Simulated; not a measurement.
# How the conductance of Zr/GaN/NbN changes with thickness, part 4 of 5

Wanted: T(E), the conductance and its decay constant for Zr/GaN/NbN. The lower electrode is Zr hcp(0001), the upper one NbN rock salt(111); the barrier is GaN wurtzite(0001) (whole bilayers). In the first transport cell, after relaxation, the nearest pair of electrode and barrier is Zr–N at 2.13 Å, along the normal, at the lower face and Nb–Ga at 2.89 Å, at a slant, at the upper one. All share a net of side 3.23 Å, which strains the lower electrode by +0.0 %, the upper one by +3.4 % and the barrier by +0.3 %, against typed lattice constants near PBE's. The first steps treat the bulk electrodes alone.

PBE DFT, plane waves, PAW files (the session's first sound run).

So far, transmission at the Fermi level (a spin, zone mean): step 5 (transmission over a wide range of energy) 0.00364. Also channels of the lower lead: step 5 0.778.

### 6. Conductance, atomic planes in the barrier 4, gap between the electrodes 7.64 Å

Level of this step: PBE DFT, plane waves, PAW files; ballistic transmission by layer matching between semi-infinite leads.

System of this step: Zr/GaN/NbN. The cell holds 30 atoms: 11 Zr, 9 N, 2 Ga and 8 Nb. Its edges and angles: a = 3.230 Å, b = 3.230 Å, c = 64.856 Å, α = 90.0°, β = 90.0°, γ = 120.0°. Regions: left electrode, 11 atoms (11 Zr); barrier, 4 atoms (2 N and 2 Ga); right electrode, 15 atoms (8 Nb and 7 N). Vacuum lies along c.

The conductance needs T(E) within ten thermal energies of the Fermi level, on steps under 1.5 kT, and a finer mesh (30×30), since the current can rest on few wavevectors.

input.yaml reads:

```yaml
crystal:
  lattice:
    - [3.23, 0.0, 0.0]
    - [-1.615, 2.7972620542, 0.0]
    - [0.0, 0.0, 64.8560928378]
  atoms:
    - { symbol: Zr, position: [0.33333333, 0.66666667, 0.1079312628] }
    - { symbol: Zr, position: [0.0, 0.0, 0.1478534669] }
    - { symbol: Zr, position: [0.33333333, 0.66666667, 0.187775671] }
    - { symbol: Zr, position: [0.0, 0.0, 0.2276978752] }
    - { symbol: Zr, position: [0.33333333, 0.66666667, 0.2676200793] }
    - { symbol: Zr, position: [0.0, 0.0, 0.3075422834] }
    - { symbol: Zr, position: [0.33333333, 0.66666667, 0.3474644875] }
    - { symbol: Zr, position: [0.0, 0.0, 0.3873866917] }
    - { symbol: Zr, position: [0.33333333, 0.66666667, 0.4273088958] }
    - { symbol: Zr, position: [0.0, 0.0, 0.4672310999] }
    - { symbol: Zr, position: [0.33333333, 0.66666667, 0.5093401303] }
    - { symbol: "N", position: [0.33333333, 0.66666667, 0.5421811471] }
    - { symbol: Ga, position: [0.66666667, 0.33333333, 0.551829019] }
    - { symbol: "N", position: [0.66666667, 0.33333333, 0.5823436653] }
    - { symbol: Ga, position: [0.33333333, 0.66666667, 0.59316283] }
    - { symbol: Nb, position: [0.66666667, 0.33333333, 0.6272032358] }
    - { symbol: "N", position: [0.0, 0.0, 0.6455168258] }
    - { symbol: Nb, position: [0.33333333, 0.66666667, 0.6644823574] }
    - { symbol: "N", position: [0.66666667, 0.33333333, 0.6834478891] }
    - { symbol: Nb, position: [0.0, 0.0, 0.7024134207] }
    - { symbol: "N", position: [0.33333333, 0.66666667, 0.7213789524] }
    - { symbol: Nb, position: [0.66666667, 0.33333333, 0.740344484] }
    - { symbol: "N", position: [0.0, 0.0, 0.7593100157] }
    - { symbol: Nb, position: [0.33333333, 0.66666667, 0.7782755473] }
    - { symbol: "N", position: [0.66666667, 0.33333333, 0.797241079] }
    - { symbol: Nb, position: [0.0, 0.0, 0.8162066106] }
    - { symbol: "N", position: [0.33333333, 0.66666667, 0.8351721423] }
    - { symbol: Nb, position: [0.66666667, 0.33333333, 0.8541376739] }
    - { symbol: "N", position: [0.0, 0.0, 0.8731032056] }
    - { symbol: Nb, position: [0.33333333, 0.66666667, 0.8920687372] }
kpoints:
  mp_grid: { grid: [12, 12, 1] }
scf:
  occupations: { method: fermi_dirac, width: 0.1 }
  max_iter: 150
hamiltonian:
  xc: pbe
output:
  transmission:
    kmesh: [30, 30]
    e_range: [-0.26, 0.27]
    de: 0.0375
    leads: [[4, 6], [22, 24]]
```

Launch:

```bash
dft run input.yaml --threads 4 --pin off --max-ram 10240MiB --backend cpu --events-out ev --progress --plain --runs-dir out
```

Numbers of over 12 decimals in the logs are rounded to 6 here.

Log:

```text
[...]
Crystal: 30 atoms, lattice volume = 585.985 Å³
Basis set: ecut = 420 eV, 11665 PW (Γ)
Bands: 185, of which v1, the nominal top of the filled ones, is band 154 counted from 1 (153 counted from 0)
Symmetry: 6 space group operations
[...]
k-points: 19 of 144 (time reversal used)
[...]
SCF iter   1: F=—  HF=-93475.240973 eV  |F-HF|=—  |Δ(HF+E_count)|=         —  Δρ=1.04e-2  dr2=7.25e1  ethr=1.77e-3  ⟨swp⟩=7.8  Hψ=15290  notcnv=0
[...]
SCF iter   9: F=-93474.894547 eV  HF=-93474.894547 eV  |F-HF|=1.12e-8  |Δ(HF+E_count)|=   1.79e-8  Δρ=9.87e-7  dr2=2.23e-8  ethr=3.26e-11  ⟨swp⟩=9.2  Hψ=10033  notcnv=0
SCF 1 converged in 9 iterations: F = -93474.894547 eV  dr2 = 2.23e-8
[...]
transmission: 562 of 5551 steps passed
transmission: 1111 of 5551 steps passed
[...]
transmission: 5551 of 5551 steps passed
SCF converged after 9 iterations
Free energy (F): -93474.894547 eV
[...]
Internal energy: -93474.140750 eV  (E = F + TS)
E sigma→0 (E₀):  -93474.517649 eV
Entropy (-TS):   -0.753798 eV (-25.127 meV/atom)
Fermi energy:    11.967597 eV
[...]
--- Band table (eV; the first three rows and the last of 19) ---
  k-point 0: bands = [... 150 lower, 11.9685, 11.9685, 12.0800, 12.1175, 12.1861, 12.1861, 12.3048, 12.4063, ... 27 higher]
  k-point 1: bands = [... 150 lower, 11.9551, 11.9798, 12.0499, 12.0775, 12.1149, 12.2264, 12.2414, 12.3741, ... 27 higher]
  k-point 2: bands = [... 150 lower, 11.7955, 11.8297, 11.8619, 11.8704, 11.9132, 11.9326, 12.0402, 12.0900, ... 27 higher]
  k-point 18: bands = [... 150 lower, 11.5877, 11.6703, 11.8211, 11.9247, 11.9588, 11.9687, 11.9828, 12.0194, ... 27 higher]
--- Transmission ---
  basis      : 85 plane waves across, 61 finite elements along
  points     : 91, standing for a mesh of 30 x 30
  filling    : by the input's occupations and mesh, since the crystals that have channels conduct as metals do. If one of these is a semiconductor, that mesh has misplaced its level
[...]
filled         : 37.1 meV under the level at which it is neutral
    channels       : 6.711111e-1 a spin
    conductance    : 5.8816e14 S/m² at 300 K; may be off by some 0.1 % by where its bands' edges are placed, 8.1 % from the k-mesh, 10.1 % from the distance to neutral
    slowest decay  : 0.0042 /Å at (0.2333, 0.2000)
[...]
filled         : 8.3 meV over the level at which it is neutral
    channels       : 1.882222e0 a spin
[...]
slowest decay  : 0.0032 /Å at (0.2333, 0.2000)
  junction   : crystal 0 to crystal 1, 19.35 to 47.91 Å
    transmission   : 4.758326e-2 a spin
    conductance    : 4.2710e13 S/m² at 300 K (3.9922e13 on every other point, 4.4737e13 on every other energy)
    error estimate : 4.7 % from the energy spacing and 7.2 % from band edges of the leads and from resonances (wavevectors taken as independent; lower de), 17.2 % from the k-mesh, 99.0 % from the steps of its leads' Hamiltonians or their offsets (lay more layers), 2.1 % from the distance to neutral
    resistance     : 2.2248e-2 Ω µm² beyond half of each lead's own
```

Run time: 5.4 min. Hardware: 4 threads of Arm Neoverse V2, shared host; peak memory 3.2 GiB; 16 min of CPU time.

Numbers from this step:

| Item | Value |
| --- | --- |
| free energy | -93474.8945 eV |
| Fermi energy | 11.97 eV |
| transmission at the Fermi level (a spin, zone mean) | 0.04758 |
| channels of the lower lead | 0.6711 |
| channels of the upper lead | 1.882 |
| potential step in the lower lead | 68.5 meV |
| ballistic conductance of the lower lead | 5.88e14 S/m² |
| potential step in the upper lead | 28.8 meV |
| ballistic conductance of the upper lead | 1.60e15 S/m² |
| junction conductance | 4.27e13 S/m² |
| error estimates by source, in the log's order | 4.7, 7.2, 17.2, 99, 2.1 % |
| resistance-area product beyond the leads | 0.02225 Ω um² |

One spin. The transmission, zone mean by energy, zero at the Fermi level:

```csv
energy (eV),"transmission, zone mean"
-0.260,0.0822
-0.223,0.0823
-0.185,0.0748
-0.147,0.0720
-0.110,0.0651
-0.072,0.0566
-0.035,0.0459
0.003,0.0476
0.040,0.0498
0.077,0.0577
0.115,0.0536
0.152,0.0616
0.190,0.0745
0.228,0.100
0.265,0.107
```

One spin. The open channels, zone mean by energy, zero at the Fermi level:

```csv
energy (eV),lower lead,upper lead
-0.260,0.443,1.91
-0.223,0.463,1.91
-0.185,0.45,1.91
-0.147,0.527,1.87
-0.110,0.533,1.81
-0.072,0.607,1.82
-0.035,0.667,1.83
0.003,0.671,1.88
0.040,0.74,1.86
0.077,0.847,1.92
0.115,0.947,1.88
0.152,1.07,1.90
0.190,1.19,1.94
0.228,1.3,1.98
0.265,1.33,2.01
```

Transmission over k1 and k2. At 0.0025 eV from the Fermi level.

Values, 12 rows by 16 columns, each cell a mean:
```
0.000 0.000 0.000 0.006 0.124 0.007 0.000 0.000 0.000 0.000 0.055 0.114 0.080 0.081 0.115 0.009
0.008 0.000 0.000 0.000 0.000 0.000 0.000 0.000 0.000 0.000 0.047 0.112 0.053 0.035 0.084 0.106
0.085 0.009 0.000 0.000 0.000 0.000 0.000 0.000 0.000 0.000 0.000 0.064 0.099 0.059 0.059 0.080
0.084 0.009 0.000 0.000 0.000 0.062 0.188 0.184 0.039 0.000 0.000 0.028 0.052 0.062 0.160 0.118
0.000 0.000 0.000 0.000 0.000 0.293 0.263 0.198 0.270 0.201 0.013 0.000 0.000 0.000 0.000 0.000
0.000 0.000 0.000 0.000 0.000 0.225 0.222 0.037 0.035 0.205 0.225 0.015 0.000 0.000 0.000 0.000
0.000 0.000 0.000 0.000 0.000 0.023 0.259 0.211 0.063 0.112 0.342 0.094 0.000 0.000 0.000 0.000
0.057 0.045 0.066 0.003 0.000 0.000 0.007 0.170 0.281 0.355 0.356 0.069 0.000 0.000 0.000 0.000
0.060 0.111 0.082 0.064 0.136 0.004 0.000 0.000 0.000 0.000 0.000 0.000 0.000 0.000 0.000 0.131
0.058 0.073 0.034 0.059 0.066 0.028 0.000 0.000 0.000 0.000 0.000 0.000 0.000 0.000 0.000 0.006
0.049 0.114 0.070 0.054 0.092 0.142 0.000 0.000 0.000 0.000 0.000 0.000 0.000 0.000 0.000 0.000
0.000 0.008 0.085 0.065 0.063 0.096 0.000 0.000 0.000 0.000 0.005 0.088 0.087 0.015 0.000 0.000
```
Columns: k1 (b1) from -0.5 to 0.467; rows upwards: k2 (b2) from -0.5 to 0.467.

G = 4.3e13 S/m² (1/G = 0.0234 Ω µm²). The largest error estimate is 99 %, from the leads' potential steps. In the worse lead the potential repeats within 68 meV, which the program flags as too much for a lead, so G carries that doubt. By hand, Landauer's formula with T at one energy: G = (e²/h) ΣT / A = 3.874e-5 S × 0.0952 / 9.035 Å² = 4.1e13 S/m², with T summed over both spins. The printed value averages T over the Fermi window and is 1.0 times this.

### 7. Conductance, 34 atoms

System of this step: Zr/GaN/NbN. The cell holds 34 atoms: 11 Zr, 11 N, 4 Ga and 8 Nb. Cell: a = 3.230 Å, b = 3.230 Å, c = 70.091 Å, α = 90.0°, β = 90.0°, γ = 120.0°. Regions: left electrode, 11 atoms (11 Zr); barrier, 8 atoms (4 N and 4 Ga); right electrode, 15 atoms (8 Nb and 7 N). Vacuum lies along c.

Barrier layers are added or taken out in the middle, and the relaxed faces stay.

input.yaml reads:

```yaml
crystal:
  lattice:
    - [3.23, 0.0, 0.0]
    - [-1.615, 2.7972620542, 0.0]
    - [0.0, 0.0, 70.0912478973]
  atoms:
    - { symbol: Zr, position: [0.33333333, 0.66666667, 0.0998698156] }
    - { symbol: Zr, position: [0.0, 0.0, 0.1368102076] }
    - { symbol: Zr, position: [0.33333333, 0.66666667, 0.1737505997] }
    - { symbol: Zr, position: [0.0, 0.0, 0.2106909917] }
    - { symbol: Zr, position: [0.33333333, 0.66666667, 0.2476313838] }
    - { symbol: Zr, position: [0.0, 0.0, 0.2845717758] }
    - { symbol: Zr, position: [0.33333333, 0.66666667, 0.3215121679] }
    - { symbol: Zr, position: [0.0, 0.0, 0.3584525599] }
    - { symbol: Zr, position: [0.33333333, 0.66666667, 0.395392952] }
    - { symbol: Zr, position: [0.0, 0.0, 0.432333344] }
    - { symbol: Zr, position: [0.33333333, 0.66666667, 0.4712972271] }
    - { symbol: "N", position: [0.33333333, 0.66666667, 0.5016853297] }
    - { symbol: Ga, position: [0.66666667, 0.33333333, 0.5106125965] }
    - { symbol: "N", position: [0.66666667, 0.33333333, 0.5388480866] }
    - { symbol: Ga, position: [0.33333333, 0.66666667, 0.5479990678] }
    - { symbol: "N", position: [0.33333333, 0.66666667, 0.5761954312] }
    - { symbol: Ga, position: [0.66666667, 0.33333333, 0.5853701138] }
    - { symbol: "N", position: [0.66666667, 0.33333333, 0.6135386538] }
    - { symbol: Ga, position: [0.33333333, 0.66666667, 0.623549729] }
    - { symbol: Nb, position: [0.66666667, 0.33333333, 0.6550476375] }
    - { symbol: "N", position: [0.0, 0.0, 0.6719933751] }
    - { symbol: Nb, position: [0.33333333, 0.66666667, 0.6895423604] }
    - { symbol: "N", position: [0.66666667, 0.33333333, 0.7070913458] }
    - { symbol: Nb, position: [0.0, 0.0, 0.7246403311] }
    - { symbol: "N", position: [0.33333333, 0.66666667, 0.7421893164] }
    - { symbol: Nb, position: [0.66666667, 0.33333333, 0.7597383018] }
    - { symbol: "N", position: [0.0, 0.0, 0.7772872871] }
    - { symbol: Nb, position: [0.33333333, 0.66666667, 0.7948362724] }
    - { symbol: "N", position: [0.66666667, 0.33333333, 0.8123852578] }
    - { symbol: Nb, position: [0.0, 0.0, 0.8299342431] }
    - { symbol: "N", position: [0.33333333, 0.66666667, 0.8474832284] }
    - { symbol: Nb, position: [0.66666667, 0.33333333, 0.8650322138] }
    - { symbol: "N", position: [0.0, 0.0, 0.8825811991] }
    - { symbol: Nb, position: [0.33333333, 0.66666667, 0.9001301844] }
kpoints:
  mp_grid: { grid: [12, 12, 1] }
scf:
  occupations: { method: fermi_dirac, width: 0.1 }
  max_iter: 150
hamiltonian:
  xc: pbe
output:
  transmission:
    kmesh: [30, 30]
    e_range: [-0.26, 0.27]
    de: 0.0375
    leads: [[4, 6], [26, 28]]
```

Log:

```text
[...]
Crystal: 34 atoms, lattice volume = 633.285 Å³
Basis set: ecut = 420 eV, 12607 PW (Γ)
Bands: 206, of which v1, the nominal top of the filled ones, is band 172 counted from 1 (171 counted from 0)
Symmetry: 6 space group operations
[...]
k-points: 19 of 144 (time reversal used)
[...]
SCF iter   1: F=—  HF=-101811.041741 eV  |F-HF|=—  |Δ(HF+E_count)|=         —  Δρ=1.02e-2  dr2=1.35e2  ethr=1.77e-3  ⟨swp⟩=7.6  Hψ=15920  notcnv=0
[...]
SCF iter   9: F=-101810.687638 eV  HF=-101810.687638 eV  |F-HF|=1.46e-8  |Δ(HF+E_count)|=   2.18e-8  Δρ=1.63e-6  dr2=4.07e-8  ethr=2.92e-11  ⟨swp⟩=9.9  Hψ=12061  notcnv=0
SCF 1 converged in 9 iterations: F = -101810.687638 eV  dr2 = 4.07e-8
[...]
transmission: 643 of 6370 steps passed
transmission: 1274 of 6370 steps passed
[...]
transmission: 6370 of 6370 steps passed
SCF converged after 9 iterations
Free energy (F): -101810.687638 eV
[...]
Internal energy: -101809.930662 eV  (E = F + TS)
E sigma→0 (E₀):  -101810.309150 eV
Entropy (-TS):   -0.756976 eV (-22.264 meV/atom)
Fermi energy:    11.890117 eV
[...]
--- Band table (eV; the first three rows and the last of 19) ---
  k-point 0: bands = [... 168 lower, 11.8897, 11.8897, 12.0021, 12.0389, 12.1064, 12.1064, 12.2262, 12.3057, ... 30 higher]
  k-point 1: bands = [... 168 lower, 11.8711, 11.8992, 11.9704, 11.9986, 12.0325, 12.1472, 12.1629, 12.2920, ... 30 higher]
  k-point 2: bands = [... 168 lower, 11.7003, 11.7503, 11.7855, 11.7870, 11.8350, 11.8514, 11.9601, 12.0142, ... 30 higher]
  k-point 18: bands = [... 168 lower, 11.5121, 11.5926, 11.7456, 11.8412, 11.8766, 11.8909, 11.9053, 11.9414, ... 30 higher]
--- Transmission ---
  basis      : 85 plane waves across, 70 finite elements along
  points     : 91, standing for a mesh of 30 x 30
[...]
filled         : 37.0 meV under the level at which it is neutral
    channels       : 6.711111e-1 a spin
[...]
slowest decay  : 0.0037 /Å at (0.2333, 0.2000)
[...]
filled         : 8.3 meV over the level at which it is neutral
    channels       : 1.882222e0 a spin
[...]
slowest decay  : 0.0032 /Å at (0.2333, 0.2000)
  junction   : crystal 0 to crystal 1, 19.35 to 53.15 Å
    transmission   : 3.333920e-3 a spin
[...]
resistance     : 3.2703e-1 Ω µm² beyond half of each lead's own
```

It took 6.5 min on 4 threads; peak memory 3.7 GiB.

Numbers from this step:

```
free energy                                         : -101810.6876 eV
Fermi energy                                        : 11.89 eV
transmission at the Fermi level (a spin, zone mean) : 0.003334
potential step in the lower lead                    : 68.6 meV
potential step in the upper lead                    : 28.2 meV
junction conductance                                : 3.05e12 S/m²
error estimates by source, in the log's order       : 9.3, 15.2, 16.1, 67.8, 8.6 %
resistance-area product beyond the leads            : 0.3270 Ω um²
```

One spin. Transmission, zone mean against energy, zero at the Fermi level:

```csv
energy (eV),"transmission, zone mean"
-0.260,0.00834
-0.223,0.00880
-0.185,0.00761
-0.147,0.00675
-0.110,0.00566
-0.072,0.00462
-0.035,0.00377
0.003,0.00333
0.040,0.00343
0.077,0.00287
0.115,0.00245
0.152,0.00207
0.190,0.00253
0.228,0.00661
0.265,0.00219
```

One spin. Open channels, zone mean against energy, zero at the Fermi level:

```csv
energy (eV),lower lead,upper lead
-0.260,0.443,1.91
-0.223,0.463,1.91
-0.185,0.45,1.91
-0.147,0.527,1.87
-0.110,0.533,1.81
-0.072,0.607,1.82
-0.035,0.667,1.82
0.003,0.671,1.88
0.040,0.74,1.86
0.077,0.847,1.92
0.115,0.947,1.88
0.152,1.07,1.90
0.190,1.19,1.94
0.228,1.3,1.98
0.265,1.33,2.01
```

Transmission over k1 and k2. At 0.0025 eV from the Fermi level.

Ten even steps from '_' (0.00 × 1e-2) to '@' (4.46 × 1e-2), each cell a mean:
```
________________..______________________..__________..______
____________________________________________________________
________________________________________..________________..
____________________________________________________________
____________________________________________________________
__..________________________________________..______________
______________________::====::______________________________
____________________++##@@@@%%++==__________________________
____________________@@%%##******%%@@::______________________
____________________%%%%**--::::++%%@@--____________________
____________________--####--____..==####..__________________
______________________++@@##==....--**%%##__________________
________________________==@@##++++++##%%@@__________________
__________________________..####%%%%%%####__________________
__..____..____________________..==****==..__________________
________________..________________________________________..
____________________________________________________________
____________________________________________________________
__..________________..______________________________________
____________________________________________________________
____________________________________________..______________
____________________________________________________________
```
Columns: k1 (b1) from -0.5 to 0.467; rows upwards: k2 (b2) from -0.5 to 0.467.

G = 3.0e12 S/m² (1/G = 0.328 Ω µm²), 0.071 times the step before of this kind. The largest error estimate is 68 %, from the leads' potential steps. In the worse lead the potential repeats within 69 meV, which the program flags as too much for a lead, so G carries that doubt.

[end of part 4 of 5]

[Logs are printed without paths, hosts, clocks, repeated set-up lines and the standing remarks that a program may print on its own settings, such as how far it seeks lower states.]

[Hosts, paths, dates, database ids (printed as entryN), source tags and the programs' standing remarks are cut or masked in the printed files.]
